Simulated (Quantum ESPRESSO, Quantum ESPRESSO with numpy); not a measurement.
**CeO2 (invented, started as CdI2): deformation potentials from strained cells**

Wanted: volume and shear deformation potentials of CeO2 (invented, started as CdI2), with elastic constants from the same runs. The cell was relaxed beforehand at this level; its volume lies 24.8 % over that of the starting entry.

Calculated with Quantum ESPRESSO 7.5; DFT PBE, scalar-relativistic, plane waves, SSSP efficiency pseudopotentials.

Report form: the programs' logs are mostly left out.

### 1. Set-up

The structure is trigonal, space group P-3m1 (No. 164). The conventional cell has a = 3.621 Å, b = 3.621 Å, c = 5.416 Å, α = 90.00°, β = 90.00°, γ = 120.00°. Nearest to Ce lie 6 O at 2.28 Å. O has 3 Ce at 2.28 Å nearest. Farther neighbours and most contacts between anions are not listed.

### 2. Ground state

The self-consistent density of the unstrained cell, on which its band runs build.

scf.in

```
&control
   calculation = 'scf'
   prefix = 'x'
   outdir = './tmp'
   pseudo_dir = './pseudo'
   tprnfor = .true.
   tstress = .true.
/
&system
   ibrav = 0
   nat = 3
   ntyp = 2
   ecutwfc = 60.0
   ecutrho = 480.0
   occupations = 'fixed'
   nbnd = 14
/
&electrons
   conv_thr = 1.0d-12
   mixing_beta = 0.7
   electron_maxstep = 100
/
ATOMIC_SPECIES
 Ce    140.1160  Ce.upf
 O      15.9990  O.upf
CELL_PARAMETERS angstrom
     3.621493131    0.000000000    0.000000000
    -1.810746566    3.136305051    0.000000000
     0.000000000    0.000000000    5.416138887
ATOMIC_POSITIONS crystal
 Ce     0.000000000   0.000000000   0.000000000
 O      0.333333333   0.666666667   0.167208150
 O      0.666666667   0.333333333   0.832791850
K_POINTS automatic
 9 9 4 0 0 0
```

Run with:

```
OMP_NUM_THREADS=1 mpirun -n 4 pw.x -nk 4 -in scf.in > scf.out
```

Wall time 77 s (4 MPI ranks of Arm Neoverse V2, shared host); peak memory 0.26 GiB; 5.1 min of CPU time.

A gap read on the k-mesh alone can miss the band edges.

Numbers from this step:

- free energy: -7697.9059 eV
- energy per atom: -2565.9686 eV
- volume per atom: 20.51 Å³
- pressure: -0.1207 GPa
- gap on the ground-state mesh: 2.299 eV

At this level the gap is 2.30 eV on the k-mesh of the self-consistent run, which can miss the band edges.

### 3. Curvature at the band edges

The curvature is taken from levels at small steps around each extremum, in 13 directions and at two step lengths.

bands.in

```
&control
  verbosity = 'high'
   calculation = 'bands'
   prefix = 'x'
   outdir = './tmp'
   pseudo_dir = './pseudo'
/
&system
  nbnd = 21
   ibrav = 0
   nat = 3
   ntyp = 2
   ecutwfc = 60.0
   ecutrho = 480.0
   occupations = 'fixed'
/
&electrons
  diago_full_acc = .true.
  diago_thr_init = 1.0d-9
   conv_thr = 1.0d-12
   mixing_beta = 0.7
   electron_maxstep = 100
/
ATOMIC_SPECIES
 Ce    140.1160  Ce.upf
 O      15.9990  O.upf
CELL_PARAMETERS angstrom
     3.621493131    0.000000000    0.000000000
    -1.810746566    3.136305051    0.000000000
     0.000000000    0.000000000    5.416138887
ATOMIC_POSITIONS crystal
 Ce     0.000000000   0.000000000   0.000000000
 O      0.333333333   0.666666667   0.167208150
 O      0.666666667   0.333333333   0.832791850
K_POINTS crystal
 159
   0.000000000  0.000000000 -0.500000000 1
   0.023055141 -0.011527571 -0.500000000 1
   0.000000000  0.019966338 -0.500000000 1
   0.000000000  0.000000000 -0.465519789 1
   0.016302447  0.005967110 -0.500000000 1
   0.016302447 -0.022269556 -0.500000000 1
   0.016302447 -0.008151223 -0.475618809 1
   0.016302447 -0.008151223 -0.524381191 1
      [... 151 more points cut here ...]
```

Run with:

```
OMP_NUM_THREADS=1 mpirun -n 4 pw.x -nk 4 -in bands.in > bands.out
```

Elapsed: 32 s, on 4 MPI ranks; peak memory 0.23 GiB.

This step gave:

```yaml
gap: 2.297 eV
least_direct_gap_at_the_extrema: 2.451 eV
```

Principal masses from central differences at 0.008 and 0.03 1/Å; none where several bands meet, where no mass tensor could be fitted or where the gap at the point is too small for a parabola; 0.04 and 0.08 1/Å away from Γ, extrapolated to zero step, since the plane-wave count jumps with k. Band extrema:

```tsv
band	point	k1	k2	k3	valleys in the zone	degeneracy	E - E_VBM (eV)	direct gap there (eV)	m1 (m_e)	m2 (m_e)	m3 (m_e)	DOS mass of one valley (m_e)	conductivity mass (m_e)	non-parabolicity (1/eV)
conduction	A	0	0	0.5	1	1	2.297	2.618	9.48	9.51	18.1	11.8	11.3	-
conduction	M	0	-0.5	0	3	1	2.435	2.566	-	-	-	-	-	-
valence	(0.22,0.22,-0.5)	0.2157	0.2157	0.5	6	1	0	2.451	1.33	9.74	22.5	6.62	3.33	-
```

The refined gap is 2.297 eV, within a few meV of the value on the ground-state mesh. Spin–orbit coupling is left out, and with these heavy atoms it can move the edges and change the masses.

### 4. Ground state of the strained cell: uniform, +1 %

Uniform scaling of the cell gives the volume potentials and the stiffness against it.

The cell differs from the one that the last finished run ended in (a 3.621 → 3.658 Å, b 3.621 → 3.658 Å, c 5.416 → 5.470 Å).

relax.in

```
&control
   calculation = 'relax'
   prefix = 'x'
   outdir = './tmp'
   pseudo_dir = './pseudo'
   tprnfor = .true.
   tstress = .true.
   forc_conv_thr = 1.5d-04
   etot_conv_thr = 1.0d-06
   nstep = 40
/
&system
   ibrav = 0
   nat = 3
   ntyp = 2
   ecutwfc = 60.0
   ecutrho = 480.0
   occupations = 'fixed'
   nbnd = 14
/
&electrons
   conv_thr = 1.0d-10
   mixing_beta = 0.7
   electron_maxstep = 100
/
&ions
/
ATOMIC_SPECIES
 Ce    140.1160  Ce.upf
 O      15.9990  O.upf
CELL_PARAMETERS angstrom
     3.657708062    0.000000000    0.000000000
    -1.828854031    3.167668101    0.000000000
     0.000000000    0.000000000    5.470300276
ATOMIC_POSITIONS crystal
 Ce     0.000000000   0.000000000   0.000000000
 O      0.333333333   0.666666667   0.167208150
 O      0.666666667   0.333333333   0.832791850
K_POINTS automatic
 6 6 4 0 0 0
```

Run with:

```
OMP_NUM_THREADS=1 mpirun -n 4 pw.x -nk 4 -in relax.in > relax.out
```

Elapsed: 2.9 min, on 4 MPI ranks; peak memory 0.26 GiB; 12 min of CPU time.

Step by step:

```tsv
step	energy less that of the first step (eV)	largest force (eV/Å)
1	0.0000	0.2653
2	-0.0026	0.2102
3	-0.0048	0.1494
4	-0.0066	0.0580
5	-0.0070	0.0002
6	-0.0070	0.0001
```

The atoms that moved most (Å):

```tsv
atom	dx	dy	dz	length
O2	0.000	0.000	-0.026	0.026
O3	0.000	0.000	0.026	0.026
```

Final coordinates:

```
CELL_PARAMETERS angstrom
3.65771 0.00000 0.00000
-1.82885 3.16767 0.00000
0.00000 0.00000 5.47030
ATOMIC_POSITIONS crystal
Ce 0.00000 0.00000 0.00000
O 0.33333 0.66667 0.16242
O 0.66667 0.33333 0.83758
```

The relaxation ends 2.3 meV an atom lower, with a largest force of 1.5e-4 eV/Å.

### 5. Strained cell: uniform, +1 %

The levels at the band extrema in this cell.

bands.in

```
&control
  verbosity = 'high'
   calculation = 'bands'
   prefix = 'x'
   outdir = './tmp'
   pseudo_dir = './pseudo'
/
&system
  nbnd = 18
   ibrav = 0
   nat = 3
   ntyp = 2
   ecutwfc = 60.0
   ecutrho = 480.0
   occupations = 'fixed'
/
&electrons
  diago_full_acc = .true.
  diago_thr_init = 1.0d-9
   conv_thr = 1.0d-10
   mixing_beta = 0.7
   electron_maxstep = 100
/
ATOMIC_SPECIES
 Ce    140.1160  Ce.upf
 O      15.9990  O.upf
CELL_PARAMETERS angstrom
     3.657708062    0.000000000    0.000000000
    -1.828854031    3.167668101    0.000000000
     0.000000000    0.000000000    5.470300276
ATOMIC_POSITIONS crystal
 Ce     0.000000000   0.000000000   0.000000000
 O      0.333333333   0.666666667   0.162419408
 O      0.666666667   0.333333333   0.837580592
K_POINTS crystal
 7
   0.000000000  0.000000000  0.500000000 1
   0.500000000  0.500000000  0.000000000 1
   0.000000000  0.500000000  0.000000000 1
   0.500000000  0.000000000  0.000000000 1
  -0.431323089  0.215661545  0.500000000 1
  -0.215661544 -0.215661545  0.500000000 1
  -0.215661544  0.431323089  0.500000000 1
```

Run with:

```
OMP_NUM_THREADS=1 mpirun -n 4 pw.x -nk 4 -in bands.in > bands.out
```

Elapsed: 3.6 s, on 4 MPI ranks; peak memory 0.23 GiB; 14 s of CPU time.

From the highest filled level of the list; bands 1 to 12 are filled. Levels at the listed points:

```tsv
k1	k2	k3	band 10 (eV)	band 11 (eV)	band 12 (eV)	band 13 (eV)	band 14 (eV)	band 15 (eV)
0	0	0.5	-0.9005	-0.3011	-0.3011	2.212	2.413	2.413
0.5	0.5	0	-0.3336	-0.2903	-0.1913	2.345	2.363	2.453
0	0.5	0	-0.3336	-0.2903	-0.1913	2.345	2.363	2.453
0.5	0	0	-0.3336	-0.2903	-0.1913	2.345	2.363	2.453
-0.4313	0.2157	0.5	-0.7227	-0.2705	0	2.353	2.406	2.488
-0.2157	-0.2157	0.5	-0.7227	-0.2705	0	2.353	2.406	2.488
-0.2157	0.4313	0.5	-0.7227	-0.2705	0	2.353	2.406	2.488
```

### 6. Ground state of the strained cell: uniform, -1 %

The opposite sign, so that central differences cancel the even orders.

The cell differs from the one that the last finished run ended in (a 3.658 → 3.585 Å, b 3.658 → 3.585 Å, c 5.470 → 5.362 Å).

relax.in: that of step 4 with these lines changed.

```diff
@@ -31,5 +31,5 @@
 CELL_PARAMETERS angstrom
-     3.657708062    0.000000000    0.000000000
-    -1.828854031    3.167668101    0.000000000
-     0.000000000    0.000000000    5.470300276
+     3.585278200    0.000000000    0.000000000
+    -1.792639100    3.104942000    0.000000000
+     0.000000000    0.000000000    5.361977498
 ATOMIC_POSITIONS crystal
```

Run with:

```
OMP_NUM_THREADS=1 mpirun -n 4 pw.x -nk 4 -in relax.in > relax.out
```

It took 3 min on 4 MPI ranks; peak memory 0.24 GiB.

The steps of the relaxation:

```tsv
step	energy less that of the first step (eV)	largest force (eV/Å)
1	0.0000	0.2906
2	-0.0031	0.2243
3	-0.0056	0.1515
4	-0.0075	0.0428
5	-0.0076	0.0002
6	-0.0076	0.0001
```

The atoms that moved most (Å):

```tsv
atom	dx	dy	dz	length
O3	0.000	0.000	-0.026	0.026
O2	0.000	0.000	0.026	0.026
```

Final coordinates:

```cif
data_structure
_symmetry_space_group_name_H-M 'P 1'
_symmetry_Int_Tables_number 1
_cell_length_a 3.5853
_cell_length_b 3.5853
_cell_length_c 5.3620
_cell_angle_alpha 90.000
_cell_angle_beta 90.000
_cell_angle_gamma 120.000
_cell_volume 59.69
loop_
_atom_site_label
_atom_site_type_symbol
_atom_site_fract_x
_atom_site_fract_y
_atom_site_fract_z
_atom_site_occupancy
Ce1 Ce 0.00000 0.00000 0.00000 1
O2 O 0.33333 0.66667 0.17212 1
O3 O 0.66667 0.33333 0.82788 1
```

The relaxation ends 2.5 meV an atom lower, with a largest force of 1.4e-4 eV/Å.

### 7. Strained cell: uniform, -1 %

bands.in: that of step 5 with these lines changed.

```diff
@@ -27,9 +27,9 @@
 CELL_PARAMETERS angstrom
-     3.657708062    0.000000000    0.000000000
-    -1.828854031    3.167668101    0.000000000
-     0.000000000    0.000000000    5.470300276
+     3.585278200    0.000000000    0.000000000
+    -1.792639100    3.104942000    0.000000000
+     0.000000000    0.000000000    5.361977498
 ATOMIC_POSITIONS crystal
  Ce     0.000000000   0.000000000   0.000000000
- O      0.333333333   0.666666667   0.162419408
- O      0.666666667   0.333333333   0.837580592
+ O      0.333333333   0.666666667   0.172115755
+ O      0.666666667   0.333333333   0.827884245
 K_POINTS crystal
```

Run with:

```
OMP_NUM_THREADS=1 mpirun -n 4 pw.x -nk 4 -in bands.in > bands.out
```

Run time: 3.3 s. Hardware: 4 MPI ranks; peak memory 0.22 GiB.

From the highest filled level of the list; bands 1 to 12 are filled. Levels at the listed points:

```tsv
k1	k2	k3	band 10 (eV)	band 11 (eV)	band 12 (eV)	band 13 (eV)	band 14 (eV)	band 15 (eV)
0	0	0.5	-0.9835	-0.3411	-0.3411	2.38	2.62	2.62
0.5	0.5	0	-0.436	-0.0865	-0.0728	2.522	2.549	2.658
0	0.5	0	-0.436	-0.0865	-0.0728	2.522	2.549	2.658
0.5	0	0	-0.436	-0.0865	-0.0728	2.522	2.549	2.658
-0.4313	0.2157	0.5	-0.7132	-0.2065	0	2.546	2.604	2.661
-0.2157	-0.2157	0.5	-0.7132	-0.2065	0	2.546	2.604	2.661
-0.2157	0.4313	0.5	-0.7132	-0.2065	0	2.546	2.604	2.661
```

### 8. Ground state of the strained cell: along x, +1 %

A stretch along x gives the potentials and stresses for that axis.

The cell differs from the one that the last finished run ended in (a 3.585 → 3.658 Å, b 3.585 → 3.631 Å, c 5.362 → 5.416 Å, γ 120.0 → 120.2°).

relax.in: that of step 6 with these lines changed.

```diff
@@ -31,5 +31,5 @@
 CELL_PARAMETERS angstrom
-     3.585278200    0.000000000    0.000000000
-    -1.792639100    3.104942000    0.000000000
-     0.000000000    0.000000000    5.361977498
+     3.657708062    0.000000000    0.000000000
+    -1.828854031    3.136305051    0.000000000
+     0.000000000    0.000000000    5.416138887
 ATOMIC_POSITIONS crystal
```

Run with:

```
OMP_NUM_THREADS=1 mpirun -n 4 pw.x -nk 4 -in relax.in > relax.out
```

Wall time 4.1 min (4 MPI ranks); peak memory 0.26 GiB; 16 min of CPU time.

Step by step:

```tsv
step	energy less that of the first step (eV)	largest force (eV/Å)
1	0.0000	0.0914
2	-0.0003	0.0724
3	-0.0006	0.0514
4	-0.0008	0.0204
5	-0.0008	0.0049
6	-0.0008	0.0043
7	-0.0008	0.0036
```

The relaxed structure:

```
Ce O
1.0
     3.65771    0.00000    0.00000
    -1.82885    3.13631    0.00000
     0.00000    0.00000    5.41614
Ce O
1 2
Cartesian
  0.0000 0.0000 0.0000
  0.0000 2.0882 0.8969
  1.8289 1.0481 4.5192
```

The relaxation ends 0.3 meV an atom lower, with a largest force of 0.0036 eV/Å.

### 9. Strained cell: along x, +1 %

bands.in: that of step 7 with these lines changed.

```diff
@@ -27,9 +27,9 @@
 CELL_PARAMETERS angstrom
-     3.585278200    0.000000000    0.000000000
-    -1.792639100    3.104942000    0.000000000
-     0.000000000    0.000000000    5.361977498
+     3.657708062    0.000000000    0.000000000
+    -1.828854031    3.136305051    0.000000000
+     0.000000000    0.000000000    5.416138887
 ATOMIC_POSITIONS crystal
  Ce     0.000000000   0.000000000   0.000000000
- O      0.333333333   0.666666667   0.172115755
- O      0.666666667   0.333333333   0.827884245
+ O      0.332911615   0.665823231   0.165601742
+ O      0.667088385   0.334176769   0.834398258
 K_POINTS crystal
```

Run with:

```
OMP_NUM_THREADS=1 mpirun -n 4 pw.x -nk 4 -in bands.in > bands.out
```

It took 3.6 s on 4 MPI ranks; peak memory 0.23 GiB.

From the highest filled level of the list; bands 1 to 12 are filled. Levels at the listed points:

```tsv
k1	k2	k3	band 10 (eV)	band 11 (eV)	band 12 (eV)	band 13 (eV)	band 14 (eV)	band 15 (eV)
0	0	0.5	-0.9323	-0.3335	-0.3035	2.248	2.454	2.463
0.5	0.5	0	-0.3617	-0.2718	-0.1676	2.385	2.403	2.493
0	0.5	0	-0.3775	-0.208	-0.1671	2.378	2.406	2.507
0.5	0	0	-0.3617	-0.2718	-0.1676	2.385	2.403	2.493
-0.4313	0.2157	0.5	-0.7071	-0.2875	-0.0184	2.393	2.452	2.522
-0.2157	-0.2157	0.5	-0.7403	-0.248	0	2.396	2.447	2.528
-0.2157	0.4313	0.5	-0.7403	-0.248	0	2.396	2.447	2.528
```

### 10. Deformation potentials

Levels of different cells share no zero. Differences between bands need none; single edges are taken against the potential at the nuclei.

This step: DFT PBE, scalar-relativistic, plane waves, SSSP efficiency pseudopotentials (Quantum ESPRESSO with numpy post-processing).

Numbers from this step:

| Quantity | Value |
| --- | --- |
| modulus for uniform scaling (Voigt) | 66.8 GPa |
| conduction volume potential | -1.386 eV, from the electrostatic potential at the nuclei |
| valence volume potential | 1.407 eV, from the electrostatic potential at the nuclei |
| volume deformation potential of the gap | -2.793 eV, dE_gap/dlnV |

Central differences at +-0.01; hydro per unit volume strain; mean over a degenerate set; potential at the nuclei: smooth potential under a Gaussian of 0.2 Å, mean over atoms; neither reference gives absolute potentials. Deformation, by row:

```tsv
strain	band	point	kx (Å⁻¹)	ky (Å⁻¹)	kz (Å⁻¹)	dE/d(strain), from the electrostatic potential at the nuclei (eV)	the same from the deepest semicore band (eV)	lowest branch less the mean (eV)	highest branch less the mean (eV)
hydro	conduction	A	0	0	-0.58	-1.386	-	-	-
hydro	conduction	M	-0.867	0.501	0	-1.548	-	-	-
hydro	valence	(0.22,0.22,-0.5)	-0.748	0	-0.58	1.407	-	-	-
```

One per cent more volume, by uniform scaling, moves the gap of 2.30 eV by -28 meV.

### 11. Ground state of the strained cell: along x, -1 %

A run of this session that gave no result, listed at the end.

This step: DFT PBE, scalar-relativistic, plane waves, SSSP efficiency pseudopotentials (Quantum ESPRESSO 7.5).

The cell differs from the one that the last finished run ended in (a 3.658 → 3.585 Å, b 3.631 → 3.612 Å, γ 120.2 → 119.8°).

relax.in: that of step 8 with these lines changed.

```diff
@@ -31,4 +31,4 @@
 CELL_PARAMETERS angstrom
-     3.657708062    0.000000000    0.000000000
-    -1.828854031    3.136305051    0.000000000
+     3.585278200    0.000000000    0.000000000
+    -1.792639100    3.136305051    0.000000000
      0.000000000    0.000000000    5.416138887
```

Run with:

```
OMP_NUM_THREADS=1 mpirun -n 4 pw.x -nk 4 -in relax.in > relax.out
```

Elapsed: 3.7 min, on 4 MPI ranks; peak memory 0.18 GiB.

The run was cut off at the time limit before the relaxation met all its tests.

### 12. Ground state of the strained cell: along z, +1 %

The cell differs from the one that the last finished run ended in (a 3.658 → 3.621 Å, b 3.631 → 3.621 Å, c 5.416 → 5.470 Å, γ 120.2 → 120.0°).

relax.in: that of step 11 with these lines changed.

```diff
@@ -31,5 +31,5 @@
 CELL_PARAMETERS angstrom
-     3.585278200    0.000000000    0.000000000
-    -1.792639100    3.136305051    0.000000000
-     0.000000000    0.000000000    5.416138887
+     3.621493131    0.000000000    0.000000000
+    -1.810746566    3.136305051    0.000000000
+     0.000000000    0.000000000    5.470300276
 ATOMIC_POSITIONS crystal
```

The job ended after 3.3 min (4 MPI ranks; peak memory 0.18 GiB).

The run was cut off at the time limit before the relaxation met all its tests.

### 13. Summary of results

| Quantity | Value |
| --- | --- |
| modulus for uniform scaling (Voigt) | 66.8 GPa |
| conduction volume potential | -1.386 eV, from the electrostatic potential at the nuclei |
| valence volume potential | 1.407 eV, from the electrostatic potential at the nuclei |
| volume deformation potential of the gap | -2.793 eV, dE_gap/dlnV |

**Reading.** The gap changes by -2.79 eV per unit of uniform volume strain; no pressure coefficient is given, since the simple scheme used here fails for monoclinic and triclinic cells, for very soft cells and where levels near the edge can cross. Uniform shrinking of the cell opens the gap. Differences between bands need no reference. Shifts of a single edge depend on the reference, and the one used here is not absolute. Spin–orbit coupling is left out, which can shift and split bands of the heavier elements. The run has no spin, although the cell holds d or f elements that can carry moments. The structure was built on a prototype and is not known to exist; its stability against other structures was not tested. A valley off the symmetry points is so flat that its masses mean little at room temperature.

[Launcher and loader lines and one remark on files are left out of these logs.]

[Logs are printed without paths, hosts, clocks, repeated set-up lines and the standing remarks that a program may print on its own settings, such as how far it seeks lower states.]

[Hosts, paths, dates, database ids (printed as entryN), source tags and the programs' standing remarks are cut or masked in the printed files.]
